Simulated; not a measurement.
## CsPbBr3 (model cell, started as cubic perovskite with Pb in the octahedra), mode at q = (-0.5, -0.5, -0.5) of 30.9i cm⁻¹, pattern of space group no. 167: energy from the parent against largest atomic shift, fitted and tested on a withheld row

System: CsPbBr3 (model cell, started as cubic perovskite with Pb in the octahedra), mode at q = (-0.5, -0.5, -0.5) of 30.9i cm⁻¹, pattern of space group no. 167, 2 Cs, 2 Pb and 6 Br in the cell. Cell as run: a = 8.303, b = 8.303, c = 8.303 Å, angles 90.0, 60.0, 60.0°, 10 atoms. From the study “CsPbBr3 (model cell, started as cubic perovskite with Pb in the octahedra): a soft mode frozen in”.

Method: DFT PBEsol, scalar-relativistic, plane waves, PAW; PAW set soft_1. Settings shared by all rows: cutoff 420 eV. Each path keeps the symmetry of its pattern, so a lower phase may lie along a pattern not tried. Spin-orbit coupling is left out, which can matter for the heavy elements here. The starting cell was built on a prototype and not taken from a measurement, so the phase need not exist.

Computed values, one withheld:

```csv
largest atomic shift (Å),energy from the parent (meV/atom)
0,0.00
0.04,-0.13
0.08,-0.53
0.14,-1.59
0.22,-3.70
0.32,-6.93
0.45,?
0.6,-9.14
```

**Question.** What energy from the parent should the row at largest atomic shift = 0.45 Å hold? Fit a suitable law to the other rows.

**Law.** Measured from the parent, where it is zero, the energy is expanded in even powers of the amplitude, as for a mode whose two signs are alike. In symbols, E = c2 u² + c4 u⁴ + c6 u⁶, with energy from the parent in meV/atom.

**Fit.** Least squares on 6 rows gives c2 = -84.2517, c4 = 161.202 and c6 = 6.4058.

```csv
largest atomic shift (Å),computed,fit,computed − fit
0.04,-0.13,-0.134,0.004
0.08,-0.53,-0.533,0.003
0.14,-1.59,-1.589,-0.001
0.22,-3.70,-3.699,-0.001
0.32,-6.93,-6.930,0.000
0.6,-9.14,-9.140,0.000
```

The quadratic term is negative, so the parent is unstable along this mode; the fit's minimum lies at u = 0.507 Å, 10.9 meV/atom down.

**Prediction.** At largest atomic shift = 0.45 Å the law predicts -10.397 meV/atom. The computed value is -10.41 meV/atom, 0.013 below the prediction (0.1 % of it). The row lies between fitted rows, so this is an interpolation. The miss is 5.9 times the rms residual of the fit, 0.002.

Wall times in the study that this comes from, which may hold more runs than are used here (PBEsol, CsPbBr3, cutoff 420 eV), all on 8 threads of Arm Neoverse V2, shared host:

| run | atoms | k-mesh | q-mesh | runs | wall time |
| --- | --- | --- | --- | --- | --- |
| SCF | 5 | 4×4×4 | – | 1 | 1.4 s |
| cell relaxation | 5 | 6×6×6 | – | 2 | 2.5 to 3.1 s each |
| DFPT phonons | 5 | 6×6×6 | – | 1 | 45 s |
| cell relaxation | 5 | 10×10×10 | – | 1 | 5.8 s |
| DFPT phonons | 5 | 10×10×10 | – | 1 | 2.5 min |
| DFPT phonons | 5 | 10×10×10 | 2×2×2 | 1 | 4.3 min |
| SCF | 10 | 8×8×8 | – | 16 | 5.8 to 17 s each |
| cell relaxation | 10 | 8×8×8 | – | 2 | 22 to 73 s each |

[Logs are printed without paths, hosts, clocks, repeated set-up lines and the standing remarks that a program may print on its own settings, such as how far it seeks lower states.]

[Hosts, paths, dates, database ids (printed as entryN), source tags and the programs' standing remarks are cut or masked in the printed files.]
